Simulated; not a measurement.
# CrCl3 monolayer in a perpendicular field

What dipole does a perpendicular field induce in the CrCl3 monolayer, and does the gap follow? A positive field points along +c.

Calculated with an electronic-structure code; plane-wave DFT, PBE-D3(BJ), built-in PAW.

### Step 1. Starting point

The cell holds 8 atoms: 6 Cl and 2 Cr. Its edges and angles: a = 5.982 Å, b = 5.982 Å, c = 36.428 Å, α = 90.0°, β = 90.0°, γ = 120.0°. Vacuum lies along c.

### Step 2. Relaxing the slab

The starting cell is a guess, so the in-plane lattice and the atoms are relaxed first, with the slab cut off from its images along the normal.

Input file input.yaml:

```yaml
crystal:
  lattice:
    - [5.98175, 0.0, 0.0]
    - [-2.990875, 5.1803474591, 0.0]
    - [0.0, 0.0, 36.427678001]
  atoms:
    - { symbol: Cl, position: [0.64, 0.0, 0.4625603641] }
    - { symbol: Cl, position: [0.0, 0.64, 0.4625603641] }
    - { symbol: Cl, position: [0.36, 0.36, 0.4625603641] }
    - { symbol: Cr, position: [0.3333333333, 0.6666666667, 0.5], spin: 3.0 }
    - { symbol: Cr, position: [0.6666666667, 0.3333333333, 0.5], spin: 3.0 }
    - { symbol: Cl, position: [0.36, 0.0, 0.5374396359] }
    - { symbol: Cl, position: [0.0, 0.36, 0.5374396359] }
    - { symbol: Cl, position: [0.64, 0.64, 0.5374396359] }
  periodic: [true, true, false]
magnetization:
  spin_polarized: true
kpoints:
  mp_grid: { grid: [6, 6, 1] }
hamiltonian:
  xc: pbe
  dispersion: d3bj
scf:
  occupations: { method: fermi_dirac, width: 0.05 }
  convergence: { dr2_threshold: 1.0e-09 }
relax:
  f_tol: 0.004
  max_steps: 90
  cell: {}
output:
  write_potential: true
  write_density: true
  volumetric_format: npy
```

Started as:

```
> dft run input.yaml --threads 4 --pin off --max-ram 6144MiB --backend cpu --events-out ev --progress --plain --runs-dir out
```

Numbers of over 12 decimals in the logs are rounded to 6 here.

Output:

```text
Warning: relax.cell: scf.convergence.dr2_threshold = 1e-9 eV is looser than the 4.93846099416e-10 eV advised for a relaxation that steers and ends on the stress (1e-10 eV for each atom of the cell: 8, times the square of relax.cell.stress_2d_tol = 0.05 N/m over 12.7 Å (the atoms' height at the walk's start and 5 Å past either face), 3.928e-2 GPa, over a crystal's default 0.05). What an SCF threshold leaves in a stress goes as its square root, and in the free energy as the threshold itself, and one threshold admits the most on a small cell: [figures from the program's tests cut] Set scf.convergence.dr2_threshold to 4.93846099416e-10 eV or tighter. [rest of the remark cut]
Engine: dft, x86_64-unknown-linux-gnu
Pseudopotentials: kind: paw
Pseudopotential: Cl, paw, valence charge 7, recommended cutoff 420 eV (normal), Cl.paw
Pseudopotential: Cr, paw, valence charge 14, recommended cutoff 420 eV (normal), Cr.paw
Functional definition: PBE
  parameter kappa = 0.804
  parameter beta = 0.066725
  exchange = pbe_x(kappa = kappa, mu = beta*pi^2/3)
  correlation = pbe_c(beta = beta)
Crystal: 8 atoms, lattice volume = 1128.804 Å³
Basis set: ecut = 420 eV, 21901 PW (Γ), exchange–correlation on 80×80×500 points (8 copies of the dense FFT grid, shifted against one another)
Bands: 46, of which v1, the nominal top of the filled ones, is band 35 counted from 1 (34 counted from 0)
Symmetry: 12 space group operations
Space group: P-31m (ITA 162), of the structure as read, at distance tolerance 1.0e-4 Å
Magnetic group: BNS 162.73 (UNI 1303), of the structure as read, at distance tolerance 1.0e-4 Å
k-points: 7 of 36
Non-local potential: Cl, projectors of the file, l = 0: 2, l = 1: 2, l = 2: 2
Non-local potential: Cr, projectors of the file, l = 0: 3, l = 1: 2, l = 2: 3, l = 3: 1
PAW form: soft (Blöchl's): semilocal exchange-correlation on the pseudo side does not see the compensation charge
PAW one-centre angular grid: Cl, 110 points (default); XC on 64 Gauss nodes
PAW one-centre angular grid: Cr, 590 points (default); XC on 64 Gauss nodes
Initial density: superposition of atomic densities (neutral atoms: chi_scale 0, normalization atom)
Starting moments: Σ|m| = 6 μB on 2 of 8 sites
Initial wavefunctions: pseudopotential atomic-orbital guess
Functional: x = pbe(κ = 0.804, μ = 0.219515), c = pbe(β = 0.066725)
SCF iter   1: F=—  HF=-13245.098478 eV  |F-HF|=—  |Δ(HF+E_count)|=         —  Δρ=1.88e-2 (↑1.88e-2 ↓1.74e-2)  dr2=1.61e1  dr2_m=3.52e-1  M=6.000 μB ∫|m|=6.252 μB  β_m=0.30  ethr=3.10e-3  ⟨swp⟩=17.0  Hψ=3998  notcnv=0
Mixer restart at iter 1: flushing history
preconditioner: auto → Resta (q_TF=auto, 1.716 Å⁻¹)  ε∞=1.6  [insulator: Δε(μ)=1.507 eV  Ē_g=10.197 eV  σ=0.050 eV  W_gap=1.00  n_scr=108 (ndim 8)  ℏωp=8.1 eV  f_vac=0.816  D(μ)=0.00/eV (n_scr^D=0)  ε∞_Penn≈1.6  vacuum switching on, ρ_ref=7.5e-3 e/Å³]
spin=Collinear: Resta preconditioning applied to the charge; magnetization (m = ρ↑ − ρ↓) channel mixes plain (no charge-response kernel on spin).
SCF iter   2: F=—  HF=-13243.274416 eV  |F-HF|=—  |Δ(HF+E_count)|=    1.82e0  Δρ=9.95e-3 (↑9.95e-3 ↓6.67e-3)  dr2=5.92e-1  dr2_m=5.10e-1  M=6.000 μB ∫|m|=6.420 μB  β_m=0.31  ethr=3.10e-3  ⟨swp⟩=4.5  Hψ=1651  notcnv=0  defer=23
SCF iter   3: F=—  HF=-13243.109525 eV  |F-HF|=—  |Δ(HF+E_count)|=   1.65e-1  Δρ=6.75e-3 (↑6.75e-3 ↓4.95e-3)  dr2=2.23e-1  dr2_m=2.57e-1  M=6.000 μB ∫|m|=6.438 μB  β_m=0.62  ethr=8.46e-4  ⟨swp⟩=3.1  Hψ=1157  notcnv=0  defer=28
SCF iter   4: F=—  HF=-13243.104960 eV  |F-HF|=—  |Δ(HF+E_count)|=         —  Δρ=2.59e-3 (↑2.59e-3 ↓2.08e-3)  dr2=8.04e-2  dr2_m=4.22e-2  M=6.000 μB ∫|m|=6.553 μB  β_m=0.62  ethr=3.18e-4  ⟨swp⟩=2.9  Hψ=1396  notcnv=0  defer=28
SCF iter   5: F=—  HF=-13243.086237 eV  |F-HF|=—  |Δ(HF+E_count)|=   1.87e-2  Δρ=9.99e-4 (↑9.99e-4 ↓5.65e-4)  dr2=7.61e-3  dr2_m=5.01e-3  M=6.000 μB ∫|m|=6.562 μB  β_m=0.67  ethr=1.15e-4  ⟨swp⟩=3.7  Hψ=1460  notcnv=0  defer=28
SCF iter   6: F=—  HF=-13243.085022 eV  |F-HF|=—  |Δ(HF+E_count)|=   1.21e-3  Δρ=1.88e-4 (↑1.88e-4 ↓1.36e-4)  dr2=6.88e-4  dr2_m=2.01e-4  M=6.000 μB ∫|m|=6.563 μB  β_m=0.64  ethr=1.09e-5  ⟨swp⟩=2.1  Hψ=1183  notcnv=0  defer=28
SCF iter   7: F=—  HF=-13243.085037 eV  |F-HF|=—  |Δ(HF+E_count)|=   1.46e-5  Δρ=3.93e-5 (↑3.55e-5 ↓3.93e-5)  dr2=1.22e-5  dr2_m=1.22e-5  M=6.000 μB ∫|m|=6.562 μB  β_m=0.82  ethr=9.83e-7  ⟨swp⟩=3.2  Hψ=1347  notcnv=0  defer=28
SCF iter   8: F=—  HF=-13243.085043 eV  |F-HF|=—  |Δ(HF+E_count)|=   6.11e-6  Δρ=7.60e-6 (↑7.60e-6 ↓3.47e-6)  dr2=6.27e-7  dr2_m=2.62e-7  M=6.000 μB ∫|m|=6.562 μB  β_m=0.79  ethr=1.74e-8  ⟨swp⟩=2.5  Hψ=1305  notcnv=0  defer=28
SCF iter   9: F=—  HF=-13243.085043 eV  |F-HF|=—  |Δ(HF+E_count)|=   1.28e-8  Δρ=2.86e-6 (↑2.86e-6 ↓9.78e-7)  dr2=6.39e-8  dr2_m=3.32e-8  M=6.000 μB ∫|m|=6.561 μB  β_m=0.79  ethr=8.96e-10  ⟨swp⟩=3.0  Hψ=1258  notcnv=0  defer=28
SCF iter  10: F=—  HF=-13243.085043 eV  |F-HF|=—  |Δ(HF+E_count)|=   2.40e-9  Δρ=4.01e-7 (↑4.01e-7 ↓2.92e-7)  dr2=1.59e-9  dr2_m=9.15e-10  M=6.000 μB ∫|m|=6.561 μB  β_m=0.81  ethr=9.13e-11  ⟨swp⟩=2.7  Hψ=1239  notcnv=0  defer=28
SCF iter  11: F=-13243.085043 eV  HF=-13243.085043 eV  |F-HF|=1.87e-10  |Δ(HF+E_count)|=   1.82e-9  Δρ=7.32e-8 (↑7.32e-8 ↓6.56e-8)  dr2=1.77e-10  dr2_m=1.50e-11  M=6.000 μB ∫|m|=6.561 μB  ethr=1.43e-12  ⟨swp⟩=7.0  Hψ=4365  notcnv=0
SCF 1 converged in 11 iterations: F = -13243.085043 eV  dr2 = 1.77e-10
  greatest PAW one-centre occupation: 1.000 electrons in one spin orbital (limit 2), on the Cr atom at site 4 (counted from 0), in its partial waves of l = 0
relax step   1: F+E_penalty+E_count = -13243.08504275 eV  Δ(F+E_penalty+E_count) = +0.000e0 eV  max|allowed force component| = 1.546e-1 eV/Å  Δτ_max = 0.0000 Å  P = -0.235 N/m  Ω = 1128.804 Å³  fix = [c, alpha, beta]  reactions: c -0.000 N/m  (11 SCF iters, accepted)
Crystal: 8 atoms, lattice volume = 1127.596 Å³
Initial density: handed on by an earlier stage of this run
Starting moments: Σ|m| = 6 μB on 2 of 8 sites; this step starts from the density that it was given
Initial wavefunctions: those handed on with the density
iter 1 solved again at ethr=1.04e-5 eV; its pass at ethr=3.10e-3 eV (dr2=7.25e-3 eV) is discarded
SCF iter   1: F=—  HF=-13243.101648 eV  |F-HF|=—  |Δ(HF+E_count)|=         —  Δρ=8.88e-4 (↑8.88e-4 ↓4.82e-4)  dr2=8.32e-3  dr2_m=9.78e-4  M=6.000 μB ∫|m|=6.551 μB  β_m=0.65  ethr=1.04e-5  ⟨swp⟩=3.3  Hψ=3406  notcnv=0
[...]
Initial wavefunctions: pseudopotential atomic-orbital guess (no wavefunctions were taken with the density)
iter 1 solved again at ethr=7.35e-7 eV; its pass at ethr=3.10e-3 eV (dr2=5.15e-4 eV) is discarded
SCF iter   1: F=—  HF=-13243.103436 eV  |F-HF|=—  |Δ(HF+E_count)|=         —  Δρ=1.09e-6 (↑7.36e-7 ↓1.09e-6)  dr2=8.29e-9  dr2_m=2.71e-9  M=6.000 μB ∫|m|=6.547 μB  β_m=0.65  ethr=7.35e-7  ⟨swp⟩=5.4  Hψ=6716  notcnv=0
eigensolver tolerance schedule: the retry pair's looser diagonalisation over-reported the residual by 62108.38 of it (diagonalisation noise at an unbounded share of the residual, at the tolerance the schedule requests for it); recorded, not acted on — ethr = c·dr2/N_el stays at c = 1.0e-1
preconditioner: auto → Resta (q_TF=auto, 1.718 Å⁻¹)  ε∞=1.7  [insulator: Δε(μ)=1.855 eV  Ē_g=9.480 eV  σ=0.050 eV  W_gap=1.00  n_scr=108 (ndim 8)  ℏωp=8.1 eV  f_vac=0.822  D(μ)=0.00/eV (n_scr^D=0)  ε∞_Penn≈1.7  vacuum switching on, ρ_ref=6.5e-3 e/Å³]
spin=Collinear: Resta preconditioning applied to the charge; magnetization (m = ρ↑ − ρ↓) channel mixes plain (no charge-response kernel on spin).
SCF iter   2: F=—  HF=-13243.103391 eV  |F-HF|=—  |Δ(HF+E_count)|=   4.55e-5  Δρ=4.95e-7 (↑4.95e-7 ↓4.56e-7)  dr2=1.01e-8  dr2_m=5.74e-10  M=6.000 μB ∫|m|=6.547 μB  β_m=0.53  ethr=1.18e-11  ⟨swp⟩=5.1  Hψ=2397  notcnv=0
SCF iter   3: F=—  HF=-13243.103391 eV  |F-HF|=—  |Δ(HF+E_count)|=   1.83e-9  Δρ=2.02e-7 (↑1.66e-7 ↓2.02e-7)  dr2=3.45e-10  dr2_m=1.20e-10  M=6.000 μB ∫|m|=6.547 μB  β_m=0.57  ethr=1.18e-11  ⟨swp⟩=2.0  Hψ=938  notcnv=0
iter 4 met the thresholds in force, and the SCF goes on: an eigenvalue changes by 0.61 meV, over its tolerance of 0.05 meV (output.eigenvalues, Limitations)
SCF iter   4: F=-13243.103391 eV  HF=-13243.103391 eV  |F-HF|=9.28e-11  |Δ(HF+E_count)|=  9.39e-10  Δρ=6.90e-8 (↑5.08e-8 ↓6.90e-8)  dr2=2.17e-10  dr2_m=1.47e-11  M=6.000 μB ∫|m|=6.547 μB  β_m=0.55  ethr=1.00e-12  ⟨swp⟩=15.0  Hψ=4864  notcnv=0
iter 5 met the thresholds in force, and the SCF goes on: an eigenvalue changes by 0.10 meV, over its tolerance of 0.05 meV (output.eigenvalues, Limitations)
SCF iter   5: F=-13243.103391 eV  HF=-13243.103391 eV  |F-HF|=2.55e-10  |Δ(HF+E_count)|=  1.64e-10  Δρ=6.20e-8 (↑4.63e-8 ↓6.20e-8)  dr2=2.23e-10  dr2_m=1.78e-12  M=6.000 μB ∫|m|=6.547 μB  β_m=1.00  ethr=1.00e-12  ⟨swp⟩=5.4  Hψ=3111  notcnv=0
Mixer restart at iter 5: flushing history
SCF iter   6: F=-13243.103391 eV  HF=-13243.103391 eV  |F-HF|=1.96e-10  |Δ(HF+E_count)|=  9.46e-11  Δρ=5.12e-8 (↑5.12e-8 ↓2.33e-8)  dr2=1.00e-10  dr2_m=2.49e-12  M=6.000 μB ∫|m|=6.547 μB  ethr=1.00e-12  ⟨swp⟩=6.1  Hψ=3335  notcnv=0
SCF 5 converged in 6 iterations: F = -13243.103391 eV  dr2 = 1.00e-10
relax step   5: F+E_penalty+E_count = -13243.10339052 eV  Δ(F+E_penalty+E_count) = +9.646e-5 eV  max|allowed force component| = 2.683e-3 eV/Å  Δτ_max = 0.0000 Å  P = -0.030 N/m  Ω = 1122.921 Å³  fix = [c, alpha, beta]  reactions: c -0.000 N/m  stress off target by 2.97e-2 N/m on what of the cell is left free  SCF on the basis re-selected at this cell (its energy is not comparable with the rows above)  (6 SCF iters)
basis re-selected at this cell: Δ(F+E_penalty+E_count) = +9.646e-5 eV, ΔP = -0.001 N/m vs the last step (what re-selecting the basis moved, of the pressure what is left beyond the Pulay correction that the steps carried, after the strain that the cell walked since its last selection, with what the two solves' SCF thresholds leave and, on support functions, any second-order correction that the steps lacked; it is no m [...]
WARN: The output density's exchange-correlation potential varies sharply where the density is thin. Do not read a vacuum level from v_tot or v_xc, or from such a field of the output density. On a cell that repeats whose density bears no net charge and no dipole along the vacuum's axis use v_es (v_loc + v_h of the components); under efield.dipole_correction with no amplitude use v_es + v_field, which holds any externa [...]
SCF converged after 6 iterations
an eigenvalue changed by more than its tolerance at an iteration that met the thresholds in force, so the SCF went on 2 times, its first undamped step at iteration 5: the last check found none over its tolerance
Magnetization: 6.0000 μB (38.0000 up, 32.0000 down)
Absolute magnetization: 6.5425 μB (∫|ρ↑−ρ↓|, with the PAW one-centre terms)
Spin contamination: 0.0734 ħ² per cell (⟨S²⟩ above its minimum at these occupations)
Per-site moments (μB) at R_I (Å): [(-0.00721504, 0.967893), (-0.00721504, 0.967893), (-0.00721504, 0.967893), (2.645826, 0.967893), (2.645826, 0.967893), (-0.00721504, 0.967893), (-0.00721504, 0.967893), (-0.00721504, 0.967893)]
Free energy (F): -13243.103391 eV
Harris-Foulkes:  -13243.103391 eV  (|F-HF|=1.96e-10)
Internal energy: -13243.103391 eV  (E = F + TS)
E sigma→0 (E₀):  -13243.103391 eV
Entropy (-TS):   -0.000000 eV (-0.000 meV/atom)
Fermi energy:    -5.745744 eV
--- Per-component energies (eV) ---
  E_band       = -1544.256592
  E_kinetic    = 1644.892222
  E_local      = -117805.775151  (includes V_loc(G=0)·N_el)
  E_nonlocal   = 333.299229
  E_hartree    = 57913.509733
  E_xc         = -917.811196
  E_vxc        = -1082.581090  (∫ρ·V_xc dr)
  E_paw        = -6347.950702  (= ΣΔE_a)
  E_vpaw       = -461.111238  (= ΣTr[D̂ρ^β])
  E_aug_tail   = 0.001313  (compensation charges beyond the density's cutoff)
  E_ewald      = 51938.227896
  E_disp       = -1.496734  (pairwise vdW)
  E_smearing   = -0.000000  (= −TS)
  E_closure    = -0.000000  (closes the sum)
  Σ components = -13243.103391   (vs F -13243.103391, Δ=0.00e0)
--- Forces (eV/Å), atoms counted from 1 ---
  atom   1  Cl    -0.00015432    -0.00000000     0.00268328
  atom   2  Cl     0.00007716    -0.00013364     0.00268328
  atom   3  Cl     0.00007716     0.00013364     0.00268328
  atom   4  Cr     0.00000000    -0.00000000     0.00000000
  atom   5  Cr     0.00000000     0.00000000     0.00000000
  atom   6  Cl     0.00015432     0.00000000    -0.00268328
  atom   7  Cl    -0.00007716     0.00013364    -0.00268328
  atom   8  Cl    -0.00007716    -0.00013364    -0.00268328
  max |Σ_I F_I| component: 1.27e-18 eV/Å
--- 2D stress c σ (N/m, compression-positive) ---
       -0.029714       0.000000       0.000000
        0.000000      -0.029714       0.000000
        0.000000       0.000000      -0.000000
  P = ½ c Tr σ = -0.0297 N/m
--- Band table (eV; the first three rows and the last of 14) ---
  k-point 0 ↑: bands = [... 31 lower, -7.9408, -7.4089, -7.1100, -7.1100, -7.0097, -6.8242, -6.8242, -4.7539, ... 7 higher]
  k-point 1 ↑: bands = [... 31 lower, -8.0315, -7.3623, -7.1131, -7.0702, -6.9254, -6.8249, -6.7738, -4.7574, ... 7 higher]
  k-point 2 ↑: bands = [... 31 lower, -8.0584, -7.3960, -7.1244, -7.0846, -6.8696, -6.8046, -6.6777, -4.7540, ... 7 higher]
  k-point 6 ↓: bands = [... 31 lower, -8.0938, -4.5239, -4.5239, -4.2899, -4.1655, -3.8985, -3.8985, -3.4185, ... 7 higher]
  ° read free of the cell's end (the report's vacuum.weakly_bound_levels)
--- Relaxed structure (4 steps of the walk, 4 accepted, 1 SCFs on fresh bases) ---
  F+E_penalty+E_count = -13243.10339052 eV   max|allowed force component| = 2.683e-3 eV/Å   (the final SCF, on the basis selected at the relaxed cell)
  cell:  # Å, volume = 1122.9208 Å³
    - [5.966141, 0, 0]
    - [-2.983070, 5.166829, 0]
    - [0, 0, 36.427678001]
  atoms:
    - { symbol: Cl, position: [0.645296, 1.6743312004406223e-19, 0.463293] }
    - { symbol: Cl, position: [-5.551115123125783e-17, 0.645296, 0.463293] }
    - { symbol: Cl, position: [0.354704, 0.354704, 0.463293] }
    - { symbol: Cr, position: [0.333333, 0.666667, 0.5] }
    - { symbol: Cr, position: [0.666667, 0.333333, 0.5] }
    - { symbol: Cl, position: [0.354704, 1.674331200440628e-19, 0.536707] }
    - { symbol: Cl, position: [0, 0.354704, 0.536707] }
    - { symbol: Cl, position: [0.645296, 0.645296, 0.536707] }
```

Run time: 75 s. Hardware: 4 threads of Intel Xeon Platinum 8375C at 2.90GHz (Ice Lake), shared host; peak memory 2.1 GiB; 4.6 min of CPU time.

Relaxation path:

```csv
step,energy less that of the first step (eV),largest force component (eV/Å),volume (Å³)
1,0.0000,0.1546,1128.80
2,-0.0155,0.0451,1127.60
3,-0.0182,0.0080,1125.00
4,-0.0184,0.0027,1122.92
5*,-0.0183,0.0027,1122.92
```

Relaxation steps marked * repeat the geometry before them on a plane-wave basis chosen anew for their cell, so energy and pressure can jump there.

Forces are held to the 12 operations that the run works with; a distortion that breaks them can't arise in this run.

```csv
cell as run,before,after,change
a (Å),5.982,5.966,-0.3 %
b (Å),5.982,5.966,-0.3 %
```

The atoms that moved most (Å, along periodic axes as changes of fractional coordinates times the final cell, across vacuum about the mean position):

```csv
atom,dx,dy,dz,length
Cl1,0.032,0.000,0.027,0.041
Cl2,-0.016,0.027,0.027,0.041
Cl3,-0.016,-0.027,0.027,0.041
Cl8,0.016,0.027,-0.027,0.041
Cl7,0.016,-0.027,-0.027,0.041
Cl6,-0.032,0.000,-0.027,0.041
```

The relaxed structure:

```cif
data_structure
_symmetry_space_group_name_H-M 'P 1'
_symmetry_Int_Tables_number 1
_cell_length_a 5.9661
_cell_length_b 5.9661
_cell_length_c 36.4277
_cell_angle_alpha 90.000
_cell_angle_beta 90.000
_cell_angle_gamma 120.000
_cell_volume 1122.92
loop_
_atom_site_label
_atom_site_type_symbol
_atom_site_fract_x
_atom_site_fract_y
_atom_site_fract_z
_atom_site_occupancy
Cl1 Cl 0.64530 0.00000 0.46329 1
Cl2 Cl 0.00000 0.64530 0.46329 1
Cl3 Cl 0.35470 0.35470 0.46329 1
Cr4 Cr 0.33333 0.66667 0.50000 1
Cr5 Cr 0.66667 0.33333 0.50000 1
Cl6 Cl 0.35470 0.00000 0.53671 1
Cl7 Cl 0.00000 0.35470 0.53671 1
Cl8 Cl 0.64530 0.64530 0.53671 1
```

Numbers from this step:

| Property | Result |
| --- | --- |
| total moment | 6.000 μB |
| site moments | -0.007215, -0.007215, -0.007215, 2.646, 2.646, -0.007215, -0.007215, -0.007215 μB |
| gap on the k-mesh | 1.855 eV |

Site moment by atom:

```csv
atom,site moment (μB)
Cl1,-0.01
Cl2,-0.01
Cl3,-0.01
Cr4,2.65
Cr5,2.65
Cl6,-0.01
Cl7,-0.01
Cl8,-0.01
```

The lattice constant a goes from 5.982 to 5.966 Å.

[end of part 1 of 3]

[Logs are printed without paths, hosts, clocks, repeated set-up lines and the standing remarks that a program may print on its own settings, such as how far it seeks lower states.]

[Hosts, paths, dates, database ids (printed as entryN), source tags and the programs' standing remarks are cut or masked in the printed files.]

[Maps of the electrostatic potential energy from the program leave out the sawtooth potential of an applied field or a dipole correction, so their vacuum need not be flat; planar profiles and work functions include it.]
